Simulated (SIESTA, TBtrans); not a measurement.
# 21 atomic layers of ZnS(001), S-terminated, between Fe(100) leads (relaxed at zero bias, lead layers held): electron transport, part 2 of 4

A study of how the conductance of 21 atomic layers of ZnS(001), S-terminated, between Fe(100) leads (relaxed at zero bias, lead layers held) changes with the level of theory. The current runs along the third cell vector; the first and last atoms are layers of the leads.

SIESTA 5.4.2 and TBtrans 5.4.2; PBE, numerical atomic orbitals (DZP), PseudoDojo norm-conserving files converted to PSML; other levels are named step by step (the session's first sound run).

So far. Step 2 (Relaxing the channel): The path lists 4 of the run's 5 geometries; the energy of the last one is missing from the table. From the first geometry to the last the energy changes by -0.130 eV. Step 3 (Bulk run of the lead): SIESTA lists orbital radii in bohr. The longest on the lead's atoms, 6.58 bohr, is 3.48 Å, so two such orbitals overlap up to 6.96 Å; the nearest atoms of layers two apart are 10.11 Å apart.

## (4) Self-consistent junction, 0 V, case PBE, DZP, periodic

This step: PBE, numerical atomic orbitals (DZP), PseudoDojo norm-conserving files converted to PSML; periodic run of the junction (SIESTA 5.4.2).

System of this step: 21 atomic layers of ZnS(001), S-terminated, between Fe(100) leads as built, then relaxed. The cell holds 55 atoms: 34 Fe, 11 S and 10 Zn. Its edges and angles: a = 4.002 Å, b = 4.002 Å, c = 51.772 Å, α = 90.0°, β = 90.0°, γ = 90.0°. Regions: left electrode layer, 12 atoms (12 Fe); scattering region, 31 atoms (10 Fe, 11 S and 10 Zn); right electrode layer, 12 atoms (12 Fe). The structure's axis is c.

The junction runs as a periodic cell, and its Hamiltonian is saved for the transmission.

The input, DEV.fdf:

```
SystemLabel DEV
NumberOfAtoms 55
NumberOfSpecies 3
%block ChemicalSpeciesLabel
  1 26 Fe
  2 16 S
  3 30 Zn
%endblock ChemicalSpeciesLabel
LatticeConstant 1.0 Ang
%block LatticeVectors
  4.002224 0.000000 0.000000
  0.000000 4.002224 0.000000
  0.000000 0.000000 51.772048
%endblock LatticeVectors
AtomicCoordinatesFormat Ang
%block AtomicCoordinatesAndAtomicSpecies
  0.000000 0.000000 0.707500 1
  2.001112 2.001112 0.707500 1
  2.001112 0.000000 2.122500 1
  0.000000 2.001112 2.122500 1
  0.000000 0.000000 3.537500 1
  2.001112 2.001112 3.537500 1
  2.001112 0.000000 4.952500 1
  0.000000 2.001112 4.952500 1
  0.000000 0.000000 6.367500 1
  2.001112 2.001112 6.367500 1
  2.001112 0.000000 7.782500 1
  0.000000 2.001112 7.782500 1
  0.000000 0.000000 9.185600 1
  2.001112 2.001112 9.185341 1
  2.001112 -0.000000 10.603269 1
  -0.000000 2.001112 10.663759 1
  0.000000 0.000000 11.967049 2
  2.001112 0.000000 13.399012 3
  2.001112 2.001112 14.665583 2
  0.000000 2.001112 15.980433 3
  0.000000 0.000000 17.282830 2
  2.001112 0.000000 18.603960 3
  2.001112 2.001112 19.914928 2
  0.000000 2.001112 21.234505 3
  -0.000000 0.000000 22.547255 2
  2.001112 -0.000000 23.864328 3
  2.001112 2.001112 25.179327 2
  -0.000000 2.001112 26.495652 3
  0.000000 0.000000 27.811323 2
  2.001112 -0.000000 29.124438 3
  2.001112 2.001112 30.442497 2
  -0.000000 2.001112 31.753128 3
  -0.000000 0.000000 33.072665 2
  2.001112 -0.000000 34.372054 3
  2.001112 2.001112 35.689819 2
  0.000000 2.001112 36.957475 3
  0.000000 0.000000 38.388908 2
  2.001112 -0.000000 39.694174 1
  -0.000000 2.001112 39.758454 1
  -0.000000 0.000000 41.175153 1
  2.001112 2.001112 41.175043 1
  2.001112 0.000000 42.581544 1
  -0.000000 2.001112 42.584034 1
  0.000000 0.000000 43.989548 1
  2.001112 2.001112 43.989548 1
  2.001112 0.000000 45.404548 1
  0.000000 2.001112 45.404548 1
  0.000000 0.000000 46.819548 1
  2.001112 2.001112 46.819548 1
  2.001112 0.000000 48.234548 1
  0.000000 2.001112 48.234548 1
  0.000000 0.000000 49.649548 1
  2.001112 2.001112 49.649548 1
  2.001112 0.000000 51.064548 1
  0.000000 2.001112 51.064548 1
%endblock AtomicCoordinatesAndAtomicSpecies
%block DM.InitSpin
  1 2.50
  2 2.50
  3 2.50
  4 2.50
  5 2.50
  6 2.50
  7 2.50
  8 2.50
  9 2.50
  10 2.50
  11 2.50
  12 2.50
  13 2.50
  14 2.50
  15 2.50
  16 2.50
  38 2.50
  39 2.50
  40 2.50
  41 2.50
  42 2.50
  43 2.50
  44 2.50
  45 2.50
  46 2.50
  47 2.50
  48 2.50
  49 2.50
  50 2.50
  51 2.50
  52 2.50
  53 2.50
  54 2.50
  55 2.50
%endblock DM.InitSpin
XC.Functional GGA
XC.Authors PBE
PAO.BasisSize DZP
PAO.EnergyShift 0.01 Ry
PAO.SplitNorm 0.15
Mesh.Cutoff 300 Ry
ElectronicTemperature 300 K
Spin polarized
MaxSCFIterations 200
SCF.MustConverge true
SCF.DM.Tolerance 0.0001
SCF.H.Tolerance 0.001 eV
SCF.Mixer.Method Pulay
SCF.Mixer.Weight 0.05
SCF.Mixer.History 10
WriteMullikenPop 1
%block kgrid.MonkhorstPack
  6 0 0 0.0
  0 6 0 0.0
  0 0 2 0.0
%endblock kgrid.MonkhorstPack
%block TS.Elecs
  Left
  Right
%endblock TS.Elecs
%block TS.Elec.Left
  HS ELEC.TSHS
  DM-init bulk
  chemical-potential Left
  semi-inf-direction -A3
  electrode-position 1
  bulk true
  Eta 0.0001 eV
  Out-of-core false
  tbt.Out-of-core false
%endblock TS.Elec.Left
%block TS.Elec.Right
  HS ELEC.TSHS
  DM-init bulk
  chemical-potential Right
  semi-inf-direction +A3
  electrode-position end -1
  bulk true
  Eta 0.0001 eV
  Out-of-core false
  tbt.Out-of-core false
%endblock TS.Elec.Right
%block TS.ChemPots
  Left
  Right
%endblock TS.ChemPots
%block TS.ChemPot.Left
  mu V/2
  contour.eq
    begin
      C-Left
      T-Left
    end
%endblock TS.ChemPot.Left
%block TS.Contour.C-Left
  part circle
  from -150.0 eV + V/2 to -10 kT + V/2
  points 40
  method g-legendre
%endblock TS.Contour.C-Left
%block TS.Contour.T-Left
  part tail
  from prev to inf
  points 10
  method g-fermi
%endblock TS.Contour.T-Left
%block TS.ChemPot.Right
  mu -V/2
  contour.eq
    begin
      C-Right
      T-Right
    end
%endblock TS.ChemPot.Right
%block TS.Contour.C-Right
  part circle
  from -150.0 eV - V/2 to -10 kT - V/2
  points 40
  method g-legendre
%endblock TS.Contour.C-Right
%block TS.Contour.T-Right
  part tail
  from prev to inf
  points 10
  method g-fermi
%endblock TS.Contour.T-Right
TS.Elecs.Neglect.Principal true
TS.Contours.Eq.Pole 2.5 eV
%block TS.Contours.nEq
  neq
%endblock TS.Contours.nEq
%block TS.Contour.nEq.neq
  part line
  from -|V|/2 - 5 kT to |V|/2 + 5 kT
  delta 0.02 eV
  method mid-rule
%endblock TS.Contour.nEq.neq
SaveElectrostaticPotential true
DM.UseSaveDM true
SolutionMethod diagon
TS.HS.Save true
```

The run is started by

```
$ OMP_NUM_THREADS=1 mpirun -n 8 siesta DEV.fdf > periodic.scf0.out
```

The log of the run:

```text
[set-up: chosen lines alone; mixer, timer, moment and ruler lines and repeats of a warning are left out throughout]
                           *  WELCOME TO SIESTA  *
reinit: Reading from file DEV.fdf
reinit: System Label: DEV
Semicore shell(s) with  8 electrons included in the valence for Fe
Semicore shell(s) with  8 electrons included in the valence for Zn
# WARNING: This information might be incomplete!
siesta: System type = bulk
initatomlists: Number of atoms, orbitals, and projectors:     55   979   990
redata: Spin configuration                          = collinear
redata: Mesh Cutoff                                 =   300.0000 Ry
redata: Max. number of SCF Iter                     =      200
Total number of electrons:   810.000000
siesta: k-grid: Number of k-points = 46
Attempting to read DM from file... Failed...
InitMesh: MESH = 48 x 48 x 540 = 1244160
InitMesh: Mesh cutoff (required, used) =   300.000   300.676 Ry
[...]
iscf     Eharris(eV)        E_KS(eV)     FreeEng(eV)     dDmax    Ef(eV) dHmax(eV)
   scf:    1   -51105.982479  -134473.937724  -134474.202238  0.669833 -0.872955**********
   scf:    2 11214477.992478  3375390.236763  3375390.052535 60.567448 11.326402**********
   scf:    3 -1140874.603144   -32237.674174   -32237.820341 56.865304  1.660200**********
   scf:    4  -131027.817058   -96927.461562   -96927.609027  0.806689  0.629366**********
   scf:    5  -148448.564247  -126131.210536  -126131.367351  0.790818  0.326521**********
   scf:    6   -37271.194223  -150879.770461  -150879.915815  3.464883 -2.415291**********
   scf:    7   921341.376686   246546.012914   246545.938074  1.251014 -2.603133**********
   scf:    8   282631.964970   264479.078473   264479.026869  0.439292 -2.660416**********
   scf:    9   239535.785725   251918.970517   251918.898089  0.327134 -2.818442**********
   scf:   10   250261.860745   251089.835167   251089.763108  0.021247 -2.826195**********
   scf:   11   282780.562407   266841.167300   266841.100627  0.234095 -3.019511**********
   scf:   12   -52813.398937    94585.856602    94585.770344  1.745655 -2.425846**********
[... 82 further cycles ...]
   scf:   95  -176101.727295  -176101.727306  -176101.833355  0.000133 -2.931131  0.005897
   scf:   96  -176101.727297  -176101.727301  -176101.833361  0.000210 -2.931158  0.004486
   scf:   97  -176101.727288  -176101.727293  -176101.833369  0.000404 -2.931155  0.002742
   scf:   98  -176101.727286  -176101.727289  -176101.833371  0.000135 -2.931157  0.003155
   scf:   99  -176101.727272  -176101.727280  -176101.833374  0.000170 -2.931153  0.002040
   scf:  100  -176101.727271  -176101.727276  -176101.833375  0.000151 -2.931161  0.001318
   scf:  101  -176101.727266  -176101.727271  -176101.833376  0.000118 -2.931167  0.001432
   scf:  102  -176101.727263  -176101.727267  -176101.833377  0.000102 -2.931171  0.001419
   scf:  103  -176101.727263  -176101.727265  -176101.833377  0.000093 -2.931158  0.001359
   scf:  104  -176101.727271  -176101.727268  -176101.833377  0.000150 -2.931100  0.001219
   scf:  105  -176101.727266  -176101.727267  -176101.833377  0.000015 -2.931086  0.001020
   scf:  106  -176101.727269  -176101.727268  -176101.833377  0.000013 -2.931066  0.000998
SCF Convergence by DM+H criterion
max |DM_out - DM_in|         :     0.0000134248
max |H_out - H_in|      (eV) :     0.0009977440
SCF cycle converged after 106 iterations
[...]
siesta: E_KS(eV) =          -176101.7273
[...]
Max    0.263599    constrained
[...]
[... cut ...]
[...]
siesta: Final energy (eV):
siesta:  Band Struct. =  -28521.697757
siesta:       Kinetic =   79742.115659
siesta:       Hartree =  704399.386686
siesta:         Edftu =       0.000000
siesta:       Eso     =       0.000000
siesta:    Ext. field =       0.000000
siesta:         Exch. =  -22242.238076
siesta:         Corr. =   -1295.580052
siesta:     Bulk bias =       0.000000
siesta:   Exch.-corr. =  -23537.818128
siesta:  Ion-electron =-1492718.287865
siesta:       Ion-ion =  556012.876379
siesta:       Ekinion =       0.000000
siesta: D3 dispersion =       0.000000
siesta:         Total = -176101.727268
siesta:         Fermi =      -2.931066
[...]
WARNING: BASIS_ENTHALPY and BASIS_HARRIS_ENTHALPY files are deprecated. They will be removed in future releases.
[...]
Job completed
Job completed
```

Run time: 2 h. Hardware: 8 MPI ranks of Arm Neoverse V1, shared host; peak memory 2.3 GiB.

Numbers from this step:

```yaml
free_energy: -176101.8334 eV
fermi_energy: -2.931 eV
orbitals: 979
```

Mulliken moment by element, in μB:

```
element  atoms  mean  spread (r.m.s.)  least  largest
     Fe     34  2.30             0.15   2.19     2.75
      S     11  0.01             0.02   0.00     0.05
     Zn     10  0.00             0.00   0.00     0.01
```

The atoms farthest from the mean of their element:

```
atom        x, y, z (Å)  Mulliken moment (μB)
Fe38  2.00, 0.00, 39.69                  2.75
Fe16  0.00, 2.00, 10.66                  2.75
Fe39  0.00, 2.00, 39.76                  2.50
Fe15  2.00, 0.00, 10.60                  2.50
Fe41  2.00, 2.00, 41.18                  2.48
Fe14   2.00, 2.00, 9.19                  2.47
Fe40  0.00, 0.00, 41.18                  2.42
Fe13   0.00, 0.00, 9.19                  2.42
```

This run is periodic; the leads' self-energies come in only at the next step.

[end of part 2 of 4]

[Logs are printed without paths, hosts, clocks, repeated set-up lines and the standing remarks that a program may print on its own settings, such as how far it seeks lower states.]

[Hosts, paths, dates, database ids (printed as entryN), source tags and the programs' standing remarks are cut or masked in the printed files.]

[The hand estimate by Mott's formula is printed only where it lies within 25 % of the full integral.]
